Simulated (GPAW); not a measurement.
# Optical response of GaN

Wanted: where GaN starts to absorb, how strongly, and its refractive index.

Program: GPAW 26.7.0. Level of theory: DFT, PBE, plane-wave PAW (GPAW data sets), scalar-relativistic, RPA, optical limit. Results are calculated unless marked as measured.

## Step 1: The starting structure

Symmetry: F-43m, No. 216, cubic system. Conventional cell: a = 4.507 Å, b = 4.507 Å, c = 4.507 Å, α = 90.00°, β = 90.00°, γ = 90.00°. Nearest to Ga lie 4 N at 1.95 Å. N has 4 Ga at 1.95 Å nearest. Farther neighbours and most contacts between anions are not listed.

## Step 2: Ground state

First the ground state: is it a metal or has it a gap?

This step: DFT, PBE, plane-wave PAW (GPAW data sets), scalar-relativistic, ground state (GPAW 26.7.0).

gs.py reads:

```python
from ase import Atoms
from ase.dft.bandgap import bandgap
from gpaw import GPAW, PW, FermiDirac

atoms = Atoms(['Ga', 'N'],
              cell=[[0.000000000000, 2.253500607500, 2.253500607500],
                    [2.253500607500, 0.000000000000, 2.253500607500],
                    [2.253500607500, 2.253500607500, 0.000000000000]],
              scaled_positions=[[0.000000000000, 0.000000000000, 0.000000000000],
                                [0.250000000000, 0.250000000000, 0.250000000000]],
              pbc=[True, True, True])
atoms.calc = GPAW(mode=PW(500), xc='PBE', kpts={'size': (9, 9, 9), 'gamma': True},
                  occupations=FermiDirac(0.05), maxiter=150, txt='gs.txt')
print('energy (eV)', atoms.get_potential_energy())
print('Fermi level (eV)', atoms.calc.get_fermi_level())
print('valence electrons', atoms.calc.get_number_of_electrons())
print('gap (eV)', bandgap(atoms.calc, output=None)[0])
print('direct gap (eV)', bandgap(atoms.calc, direct=True, output=None)[0])
atoms.calc.write('gs.gpw')
```

Launch:

```
$ OMP_NUM_THREADS=1 python gs.py
```

Numbers of over 12 decimals in the logs are rounded to 6 here.

Output:

```text
__  _  _
 | _ |_)|_||  |
 |__||  | ||/\| - 26.7.0

Versions:
  Python: 3.12.14
  ASE:    3.29.0
  Numpy:  2.5.5
  Scipy:  1.18.1
  Libxc:  7.0.0

Input parameters:
  mode=PW(ecut=500.0),
  kpts=MonkhorstPack(size=(9, 9, 9), gamma=True),
  maxiter=150,
  occupations=Occupations(name='fermi-dirac', width=0.05, fixmagmom=False),
  xc=XC(name='PBE')

Diagonalizing LCAO Hamiltonian
Converting LCAO to pw mode

           N
       Ga

Atoms  # Å, Bohr magnetons
|   | symbol |        x |        y |        z |    initial magnetic moments |
| 0 |     Ga | 0.000000 | 0.000000 | 0.000000 | ( 0.0000,  0.0000,  0.0000) |
| 1 |      N | 1.126750 | 1.126750 | 1.126750 | ( 0.0000,  0.0000,  0.0000) |

Unit cell  # Å
| periodic |        x |        y |        z |  lengths |    angles |
|      yes | 0.000000 | 2.253501 | 2.253501 | 3.186931 | 60.000000 |
|      yes | 2.253501 | 0.000000 | 2.253501 | 3.186931 | 60.000000 |
|      yes | 2.253501 | 2.253501 | 0.000000 | 3.186931 | 60.000000 |

Number of symmetries: 24
Symmetry operations  # r_c * U_cc + t_c -> r_c
|    | kind |            matrix            |
|  0 |  E   |  1, 0, 0,  0, 1, 0,  0, 0, 1 |
|  1 |  σ   |  1, 0, 0,  0, 0, 1,  0, 1, 0 |
|  2 |  σ   |  1, 0,-1,  0, 1,-1,  0, 0,-1 |
|  3 |  C3  |  1, 0,-1,  0, 0,-1,  0, 1,-1 |
|  4 |  C3  |  1,-1, 0,  0,-1, 1,  0,-1, 0 |
|  5 |  σ   |  1,-1, 0,  0,-1, 0,  0,-1, 1 |
|  6 |  σ   |  0, 1, 0,  1, 0, 0,  0, 0, 1 |
|  7 |  C3  |  0, 1, 0,  0, 0, 1,  1, 0, 0 |
|  8 |  C2  |  0, 1,-1,  1, 0,-1,  0, 0,-1 |
|  9 |  S4  |  0, 1,-1,  0, 0,-1,  1, 0,-1 |
| 10 |  C3  |  0, 0, 1,  1, 0, 0,  0, 1, 0 |
| 11 |  σ   |  0, 0, 1,  0, 1, 0,  1, 0, 0 |
| 12 |  S4  |  0, 0,-1,  1, 0,-1,  0, 1,-1 |
| 13 |  C3  |  0, 0,-1,  0, 1,-1,  1, 0,-1 |
| 14 |  S4  |  0,-1, 1,  1,-1, 0,  0,-1, 0 |
| 15 |  C2  |  0,-1, 1,  0,-1, 0,  1,-1, 0 |
| 16 |  C3  |  0,-1, 0,  1,-1, 0,  0,-1, 1 |
| 17 |  S4  |  0,-1, 0,  0,-1, 1,  1,-1, 0 |
| 18 |  S4  | -1, 1, 0, -1, 0, 1, -1, 0, 0 |
| 19 |  C3  | -1, 1, 0, -1, 0, 0, -1, 0, 1 |
| 20 |  C3  | -1, 0, 1, -1, 1, 0, -1, 0, 0 |
| 21 |  S4  | -1, 0, 1, -1, 0, 0, -1, 1, 0 |
| 22 |  σ   | -1, 0, 0, -1, 1, 0, -1, 0, 1 |
| 23 |  C2  | -1, 0, 0, -1, 0, 1, -1, 1, 0 |

BZ-sampling:
  Number of BZ points: 729
  Number of IBZ points: 35

  Monkhorst-Pack size: [9, 9, 9]
  Monkhorst-Pack shift: [0, 0, 0]

K-points  # in reciprocal-cell coordinates
|     |                                coordinates |     weight |
|   0 | (  0.00000000,   0.00000000,   0.00000000) | 0.00137174 |
|   1 | (  0.11111111,   0.11111111,   0.00000000) | 0.00823045 |
|   2 | (  0.11111111,   0.11111111,   0.11111111) | 0.01097394 |
|   3 | (  0.22222222,   0.11111111,   0.11111111) | 0.01646091 |
|   4 | (  0.22222222,   0.22222222,   0.00000000) | 0.00823045 |
|   5 | (  0.22222222,   0.22222222,   0.11111111) | 0.03292181 |
|   6 | (  0.22222222,   0.22222222,   0.22222222) | 0.01097394 |
|   7 | (  0.33333333,   0.22222222,   0.11111111) | 0.03292181 |
|   8 | (  0.33333333,   0.22222222,   0.22222222) | 0.03292181 |
|   9 | (  0.33333333,   0.33333333,  -0.33333333) | 0.01646091 |
| ... |                                            |            |
|  34 | (  0.44444444,   0.44444444,   0.44444444) | 0.01097394 |

Plane wave coefficients: 592
Cutoff: 500.0 eV

Spin-components: 1 (collinear spins)
Bands:           8
Projectors:      10
Spin-degeneracy: 2
Datatype:        complex128

Parallelization:
  kpt:    1
  domain: 1
  band:   1

Density:
  Valence electrons: 8.0
  Components: 1
  Grid points: [18 18 18]
  Charge: 0.0  # |e|

Potential:
  Grid points: [18 18 18]

species:
  Ga:
    name:    Gallium
    id:
    Z:       31.0
    valence: 3
    core:    28
    charge:  0.0  # [|e|]
    compensation charges:
      type: gauss
      rc: 0.37  # [Å]
      lmax: 2
    cutoffs:
      filter: 2.06  # [Å]
      core: 4.17  # [Å]
    projectors
    | kind |    occ | energy [eV] | rcut [Å] |
    |   4s |  2.000 |      -8.945 |    1.164 |
    |   4p |  1.000 |      -2.580 |    1.164 |
    |    s |        |      18.266 |    1.164 |
    |    p |        |      24.631 |    1.164 |
    |    d |        |       0.000 |    1.164 |

    Using partial waves for Ga as LCAO basis

  N:
    name:    Nitrogen
    id:
    Z:       7.0
    valence: 5
    core:    2
    charge:  0.0  # [|e|]
    compensation charges:
      type: gauss
      rc: 0.18  # [Å]
      lmax: 2
    cutoffs:
      filter: 1.11  # [Å]
      core: 0.96  # [Å]
    projectors
    | kind |    occ | energy [eV] | rcut [Å] |
    |   2s |  2.000 |     -18.583 |    0.603 |
    |   2p |  3.000 |      -7.089 |    0.529 |
    |    s |        |       8.629 |    0.603 |
    |    p |        |      20.123 |    0.529 |
    |    d |        |       0.000 |    0.577 |

    Using partial waves for N as LCAO basis

Reference energy: -54366.393033  # eV

eigensolver:
  PPCG
  Converge bands: occupied
  niter=2

density mixing:
  MSR1-Mixer
  Pratt-step length: 0.05
  Maximum mixing coefficient: 0.75
  Old densities: 10
  SVD Regularization: 0.005
  Good broyden scale: 1.0
  Trust region scale: 1.0
  Backstep threshold: 4.0
  History deletion threshold: 6.0
  Fourier metric: weight=20.0, sigma=0.015

occupation numbers:
  Fermi-Dirac:
    width: 0.0500  # eV

poisson solver:
  ecut: 4000.0  # eV

xc functional:
  name: PBE with 2 nearest neighbor stencil

convergence criteria:
- Maximum [total energy] change in last 3 cyles: 0.0005 eV / valence electron
- Maximum integral of absolute [dens]ity change: 0.0001 electrons / valence electron
- Maximum integral of absolute [eigenst]ate change: 4e-08 eV^2 / valence electron
maximum number of iterations: 150

SCF iterations
|iter     |      energy | eigst |  dens |
|iter:   1||  -13.122840 | -0.35 |       |
|iter:   2||  -12.688250 | -1.86 | -0.58 |
|iter:   3||  -11.494507 | -0.51 | -0.63 |
|iter:   4||  -11.491735 | -2.93 | -1.30 |
|iter:   5||  -11.491688c| -3.47 | -1.58 |
|iter:   6||  -11.491707c| -5.30 | -2.84 |
|iter:   7||  -11.491721c| -6.08 | -3.17 |
|iter:   8||  -11.491721c| -7.87c| -4.30c|

Converged in 8 steps
SCF loop duration: 2.945 s (0.368 s/step)
Energy contributions relative to reference atoms: (reference = -54366.393033)

Energy contributions:
  Kinetic:          30.918047
  Coulomb:         -26.326780
  Zero:              0.000379
  External:          0.000000
  Xc:              -16.083367
  Entropy:          -0.000000
  Spinorbit:         0.000000
  ----------------------------
  Free energy:     -11.491721
  Extrapolated:    -11.491721

dipole moment: (-12.585783, -12.585783, -12.585783)  # |e|*Ang

Fermi level: 7.333
Eigenvalues  # (at kpt = [0.000, 0.000, 0.000])
| band index |      eig [eV] | occ [0-2] |
|          0 |        -9.534 |     2.000 |
|          1 |         6.454 |     2.000 |
|          2 |         6.454 |     2.000 |
|          3 |         6.454 |     2.000 |
|          4 |         8.163 |     0.000 |
|          5 |        16.806 |     0.000 |
|          6 |        16.806 |     0.000 |
|          7 |        16.806 |     0.000 |

Gap: 1.709 eV
Transition (v -> c):
  (s=0, k=0, n=3, [0.00, 0.00, 0.00]) -> (s=0, k=0, n=4, [0.00, 0.00, 0.00])
No difference between direct/indirect transitions

--- standard output ---
energy (eV) -11.491721
Fermi level (eV) 7.332939
valence electrons 8.0
gap (eV) 1.708825
direct gap (eV) 1.708825
```

Elapsed: 4.1 s, on 1 thread of Arm Neoverse V2, shared host; peak memory 0.12 GiB.

Numbers from this step:

| Property | Result |
| --- | --- |
| energy | -11.49 eV |
| Fermi energy | 7.333 eV |
| gap on the k-mesh | 1.709 eV |
| direct gap on the mesh | 1.709 eV |
| electrons | 8 |

There is a gap, 1.71 eV on this mesh (points off the mesh can give less), so no carriers' term is needed.

## Step 3: Bands for the response

At the fixed density, many empty bands are solved on the mesh of the response, since the spectrum sums over them.

This step: DFT, PBE, plane-wave PAW (GPAW data sets), scalar-relativistic, bands at fixed density (GPAW 26.7.0).

nscf.py reads:

```python
from ase.dft.bandgap import bandgap
from gpaw import GPAW, FermiDirac

calc = GPAW('gs.gpw').fixed_density(kpts={'size': (13, 13, 13), 'gamma': True}, nbands=24, convergence={'bands': 18},
                                    occupations=FermiDirac(0.001), txt='nscf.txt')
print('gap (eV)', bandgap(calc, output=None)[0])
print('direct gap (eV)', bandgap(calc, direct=True, output=None)[0])
print('top band over the Fermi level (eV)', min(calc.get_eigenvalues(kpt=k)[17] for k in range(len(calc.get_ibz_k_points()))) - calc.get_fermi_level())
calc.write('full.gpw', mode='all')
```

Launch:

```
$ OMP_NUM_THREADS=1 python nscf.py
```

Output:

```text
Diagonalizing LCAO Hamiltonian
Converting LCAO to pw mode
convergence criteria:
- Maximum integral of absolute [eigenst]ate change: 4e-08 eV^2 / valence electron
maximum number of iterations: 150

SCF iterations
|iter     |      energy | eigst |  dens |
|iter:   1||             | +3.09 |       |
|iter:   2||             | +1.15 |       |
|iter:   3||             | -1.69 |       |
|iter:   4||             | -3.71 |       |
|iter:   5||             | -6.09 |       |
|iter:   6||             | -7.22 |       |
|iter:   7||             | -8.15c|       |
SCF steps: 7
  __  _  _
 | _ |_)|_||  |
 |__||  | ||/\| - 26.7.0

Versions:
  Python: 3.12.14
  ASE:    3.29.0
  Numpy:  2.5.5
  Scipy:  1.18.1
  Libxc:  7.0.0

Input parameters:
  mode=PW(ecut=500.0),
  convergence={'bands': 18},
  gpts=array([18, 18, 18]),
  kpts=MonkhorstPack(size=(13, 13, 13), gamma=True),
  maxiter=150,
  nbands=24,
  occupations=Occupations(name='fermi-dirac', width=0.001, fixmagmom=False),
  parallel={},
  xc=XC(name='PBE')

--- standard output ---
gap (eV) 1.708825
direct gap (eV) 1.708825
top band over the Fermi level (eV) 28.264770
```

It took 15 s on 1 thread; peak memory 0.16 GiB.

(Continued in part 2 of 2.)

[Machine, clock and banner lines and Python warnings are left out of the logs.]

[Logs are printed without paths, hosts, clocks, repeated set-up lines and the standing remarks that a program may print on its own settings, such as how far it seeks lower states.]

[Hosts, paths, dates, database ids (printed as entryN), source tags and the programs' standing remarks are cut or masked in the printed files.]
